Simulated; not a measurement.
# A BP sheet with a F2 pair in every 14 sites: bands and core levels, part 3 of 3

What would XPS and angle-resolved spectra of a BP sheet with a F2 pair in every 14 sites look like?

DFT, PBEsol, plane-wave PAW, default files, scalar-relativistic (the session's first sound run).

So far, gap on the k-mesh (eV): step 2 (the plain sheet) 0.868.

In doubt: the core-hole state may not be the lowest (step 5), which bears on core levels.

### 6. With LDA

This step: DFT, LDA, plane-wave PAW, default files, scalar-relativistic.

The run is repeated with LDA on the same cell, to see how much the levels hang on the functional.

Contents of input.yaml:

```yaml
crystal:
  lattice:
    - [8.025, 2.7799415461, 0.0]
    - [-6.42, 5.5598830923, 0.0]
    - [0.0, 0.0, 17.3953647229]
  atoms:
    - { symbol: F, position: [0.0820594601, 0.8574313365, 0.6123230448], spin: 0.3 }
    - { symbol: P, position: [0.0956493787, 0.6194389976, 0.5032720449], spin: 0.3 }
    - { symbol: B, position: [0.9075223677, 0.3826976504, 0.502375199] }
    - { symbol: B, position: [0.3318664582, 0.6669157977, 0.4986558871] }
    - { symbol: P, position: [0.6672170445, 0.3334761206, 0.5012990085] }
    - { symbol: P, position: [0.9541926158, 0.1912534697, 0.4980489212] }
    - { symbol: P, position: [0.5251789593, 0.9070237114, 0.4985960868] }
    - { symbol: P, position: [0.3802078714, 0.4769767265, 0.4923973003] }
    - { symbol: B, position: [0.4808822543, 0.0990142054, 0.495424331] }
    - { symbol: P, position: [0.2342471254, 0.0420666867, 0.4792643101], spin: 0.3 }
    - { symbol: P, position: [0.8092766448, 0.7606597303, 0.5006450172], spin: 0.3 }
    - { symbol: B, position: [0.7613079308, 0.9509031307, 0.4990981294] }
    - { symbol: B, position: [0.0549435549, 0.8197188899, 0.5342665449], spin: 0.3 }
    - { symbol: B, position: [0.6204461746, 0.5260776967, 0.4975588059] }
    - { symbol: B, position: [0.1914380588, 0.2415252897, 0.4926246976] }
    - { symbol: F, position: [0.2001913245, -0.0057751418, 0.3895342861], spin: 0.3 }
magnetization:
  spin_polarized: true
kpoints:
  mp_grid: { grid: [6, 6, 1] }
scf:
  occupations: { method: fermi_dirac, width: 0.03 }
  n_extra_bands: 13
hamiltonian:
  xc: lda
  pseudopotentials: { kind: paw }
output:
  forces: true
  write_potential: true
  volumetric_format: []
  eigenstates:
    kpoints:
      - [0.33333333, 0.33333333, 0.0]
      - [0.25, 0.3125, 0.0]
      - [0.16666667, 0.29166667, 0.0]
      - [0.08333333, 0.27083333, 0.0]
      - [0.0, 0.25, 0.0]
      - [-0.08333333, 0.22916667, 0.0]
      # [... 30 more points ...]
      - [0.375, 0.125, 0.0]
      - [0.35416667, 0.22916667, 0.0]
    e_range: [-10.0, 5.0]
    unfold: { supercell_matrix: [[3, 1, 0], [-1, 2, 0], [0, 0, 1]] }
efield:
  axis: 3
  dipole_correction: true
```

Started as:

```sh
dft run input.yaml --threads 8 --pin off --max-ram 12288MiB --backend cpu --events-out ev --progress --plain --runs-dir out
```

It took 2.4 min on 8 threads of Arm Neoverse V2, shared host; peak memory 4.1 GiB.

This step gave:

* free energy: -7716.7459 eV
* Fermi energy: -3.224 eV
* gap on the k-mesh: 0.6069 eV
* ionisation potential, upper face: 6.046 eV
* upper vacuum level less the lowest empty level (Kohn–Sham affinity): 5.439 eV
* ionisation potential, lower face: 5.785 eV

A(k,E), total, spin up over k along the path and E. Zero: valence-band maximum.

Values in eV⁻¹, 12 rows by 16 columns, each cell a mean:
```
0.16 0.18 0.25 0.28 0.33 0.49 0.68 0.63 0.62 0.73 0.91 0.51 0.33 0.58 0.12 0.14
0.12 0.24 0.27 0.08 0.08 0.08 0.08 0.08 0.09 0.14 0.29 0.80 0.79 0.37 0.22 0.13
0.61 0.32 0.07 0.07 0.05 0.05 0.05 0.05 0.06 0.05 0.07 0.20 0.46 0.51 0.57 0.67
0.38 0.25 0.11 0.05 0.05 0.07 0.11 0.09 0.05 0.06 0.09 0.14 0.15 0.17 0.25 0.33
0.28 0.47 0.32 0.12 0.13 0.46 0.99 0.79 0.26 0.12 0.18 0.42 0.45 0.44 0.36 0.28
0.12 0.15 0.42 0.56 0.68 0.81 0.41 0.60 0.82 0.72 0.70 0.41 0.32 0.22 0.17 0.12
0.11 0.11 0.24 0.77 1.18 0.89 0.64 0.70 1.10 0.87 0.65 0.58 0.57 0.38 0.13 0.11
0.18 0.33 0.62 0.67 0.43 0.31 0.38 0.36 0.28 0.56 0.30 0.26 0.28 0.48 0.41 0.19
0.61 0.69 0.62 0.52 0.30 0.23 0.23 0.22 0.26 0.42 0.54 0.32 0.27 0.33 0.61 0.59
0.66 0.63 0.62 0.30 0.21 0.20 0.19 0.20 0.20 0.23 0.51 0.44 0.30 0.30 0.40 0.65
0.74 0.56 0.24 0.17 0.15 0.15 0.16 0.15 0.15 0.16 0.22 0.57 0.64 0.66 0.71 0.75
0.09 0.07 0.04 0.04 0.03 0.03 0.03 0.03 0.03 0.03 0.04 0.08 0.21 0.19 0.12 0.10
```
Columns: k along the path (Å⁻¹) from 0 to 3.09; rows upwards: E (eV) from -9.38 to 4.36.

Peaks of A(k,E) at the labelled points: for each region the eleven nearest the zero at most, each over 6 % of that point's highest, less those above the energy where the solved bands run out; weight and spread sum the levels within three half widths or 0.3 eV, so near peaks share levels. Peaks of the spectral function:

| point | weight on | E (eV) | A (1/eV) | weight near the peak | rms spread of levels (eV) |
| --- | --- | --- | --- | --- | --- |
| K | total | -5.8 | 1.535 | 1.987 | 0.319 |
| K | total | -4.9 | 1.069 | 0.723 | 0.123 |
| K | total | -3.76 | 0.246 | 0.157 | 0.216 |
| K | total | -3.36 | 0.243 | 0.274 | 0.353 |
| K | total | -2.98 | 0.284 | 0.198 | 0.261 |
| K | total | -2.34 | 0.225 | 0.247 | 0.25 |
| K | total | -1.82 | 0.323 | 0.23 | 0.228 |
| K | total | -0.18 | 1.396 | 0.957 | 0.184 |
| K | total | 1.06 | 2.191 | 2.27 | 0.26 |
| K | total | 1.56 | 1.977 | 2.27 | 0.26 |
| K | total | 3 | 0.276 | 0.113 | 0 |
| Γ | total | -8.04 | 0.444 | 0.245 | 0 |
| Γ | total | -7.3 | 0.406 | 0.422 | 0.27 |
| Γ | total | -6.7 | 0.451 | 0.461 | 0.293 |
| Γ | total | -6.32 | 0.416 | 0.362 | 0.204 |
| Γ | total | -5.14 | 0.684 | 0.631 | 0.272 |
| Γ | total | -3.62 | 2.944 | 2.039 | 0.191 |
| Γ | total | -3.02 | 1.143 | 2.241 | 0.26 |
| Γ | total | -0.98 | 3.58 | 3.459 | 0.211 |
| Γ | total | 4.3 | 3.613 | 4.442 | 0.261 |
| M | total | -6.06 | 0.666 | 0.919 | 0.395 |
| M | total | -5.46 | 0.561 | 0.522 | 0.291 |
| M | total | -5.04 | 0.607 | 0.631 | 0.32 |
| M | total | -4.68 | 0.578 | 0.709 | 0.324 |
| M | total | -4.28 | 0.719 | 0.493 | 0.191 |
| M | total | -3.24 | 1.844 | 1.554 | 0.168 |
| M | total | -1.7 | 0.865 | 0.666 | 0.18 |
| M | total | -0.56 | 1.938 | 1.214 | 0.086 |
| M | total | 1.06 | 0.53 | 0.207 | 0 |
| M | total | 1.88 | 2.068 | 1.536 | 0.176 |
| M | total | 3.12 | 3.097 | 2.116 | 0.145 |

Edge weights, by row:

| state (among the solved points) | E (eV) | k1 | k2 | k3 | weight |
| --- | --- | --- | --- | --- | --- |
| valence top | -0.115 | 0.2857 | 0.4286 | 0 | 0.564 |
| valence top | -0.115 | 0.5714 | 0.5714 | 0 | 0.276 |
| valence top | -0.115 | 0.4286 | 0 | 0 | 0.07 |
| valence top | -0.115 | 0.8571 | 0.7143 | 0 | 0.028 |
| conduction bottom | 0.686 | 0.1429 | 0.5714 | 0 | 0.172 |
| conduction bottom | 0.686 | 0.8571 | 0.4286 | 0 | 0.172 |
| conduction bottom | 0.686 | 0.7143 | 0.8571 | 0 | 0.161 |
| conduction bottom | 0.686 | 0.2857 | 0.1429 | 0 | 0.161 |

From the valence-band maximum. Planar mean, electrostatic potential against z:

z (Å), planar mean, electrostatic potential (eV) and a bar from the least value:
```
        0        5.9 ##############################
        1        5.8 ##############################
        2        5.8 ##############################
        3        5.8 ##############################
        4        5.8 ##############################
        5        5.8 ##############################
        6        5.7 #############################
        7        4.1 ###########################
        8       -4.7 ##############
        9      -14.0 
       10        3.8 ###########################
       11        5.2 #############################
       12        6.0 ##############################
       13        6.0 ##############################
       14        6.0 ##############################
       15        6.0 ##############################
       16        6.0 ##############################
       17        6.0 ##############################
```

The two runs compared:

| quantity | this run | base run | difference |
| --- | --- | --- | --- |
| ionisation potential, upper face (eV) | 6.046 | 5.8761 | 0.170 |
| upper vacuum level less the lowest empty level (Kohn–Sham affinity) (eV) | 5.4391 | 5.245 | 0.194 |
| gap on the k-mesh (eV) | 0.60688 | 0.63115 | -0.0243 |

One result that differs is the upper vacuum level less the lowest empty level (Kohn–Sham affinity), 5.44 eV against 5.25 eV.

### 7. What came out

```json
{
 "ionisation potential": "5.88 eV (upper face; lower face 5.61 eV)",
 "electron affinity (Kohn–Sham)": "5.25 eV (slab's lowest empty level against the upper vacuum)",
 "F core shifts among the listed atoms, from the last listed one": "-0.59 to +0.00 eV",
 "P core shifts among the listed atoms, from the last listed one": "+0.00 to +0.40 eV",
 "B core shifts among the listed atoms, from the last listed one": "-0.20 to +1.52 eV"
}
```

In words: The valence top of a BP sheet with a F2 pair in every 14 sites lies 5.88 eV (upper face; lower face 5.61 eV) below the vacuum and the lowest empty level 5.25 eV below the vacuum of the upper face. Core shifts: F -0.59 to +0.00 eV; P +0.00 to +0.40 eV; B -0.20 to +1.52 eV. Among the sites run, the most bound F 1s level is that of F16 (centre), bonded to 1 P; the least bound, 0.59 eV shallower, that of F1 (centre), bonded to 1 B. Among the sites run, the most bound P 2p level is that of P8 (far), bonded to 3 B; the least bound, 0.40 eV shallower, that of P11 (centre), bonded to 3 B. These are excitation energies with the electron kept in the cell, so its attraction to the hole, which differs by site, enters the order. At 21.2 eV the valence spectrum has its highest listed peaks within 10.8 eV at 1.7 eV (B 2p), 2.8 eV (B 2p), 3.2 eV (B 2p), 5.0 eV (F 2p) and 6.6 eV (F 2p). At 1486.7 eV the valence spectrum has its highest listed peaks within 13 eV at 3.3 eV (P 3p), 5.0 eV (mixed, F 2p leading), 6.6 eV (mixed, F 2p leading), 7.8 eV (mixed, P 3p leading) and 10.8 eV (P 3s). The shell named is the one with most of the intensity, cross sections included, not always the one with most states there. In the main run, from 1486.7 eV towards hard X-rays the P 3s share grows by 24 points, as its cross section falls more slowly with photon energy than those of the shells it gains on. With LDA, the ionisation potential moves from 5.88 to 6.05 eV. The affinity uses the Kohn–Sham gap, which is too small, so the true affinity is lower and the true ionisation potential usually higher.

[Logs are printed without paths, hosts, clocks, repeated set-up lines and the standing remarks that a program may print on its own settings, such as how far it seeks lower states.]

[Hosts, paths, dates, database ids (printed as entryN), source tags and the programs' standing remarks are cut or masked in the printed files.]

[Maps of the electrostatic potential energy from the program leave out the sawtooth potential of an applied field or a dipole correction, so their vacuum need not be flat; work functions include it.]
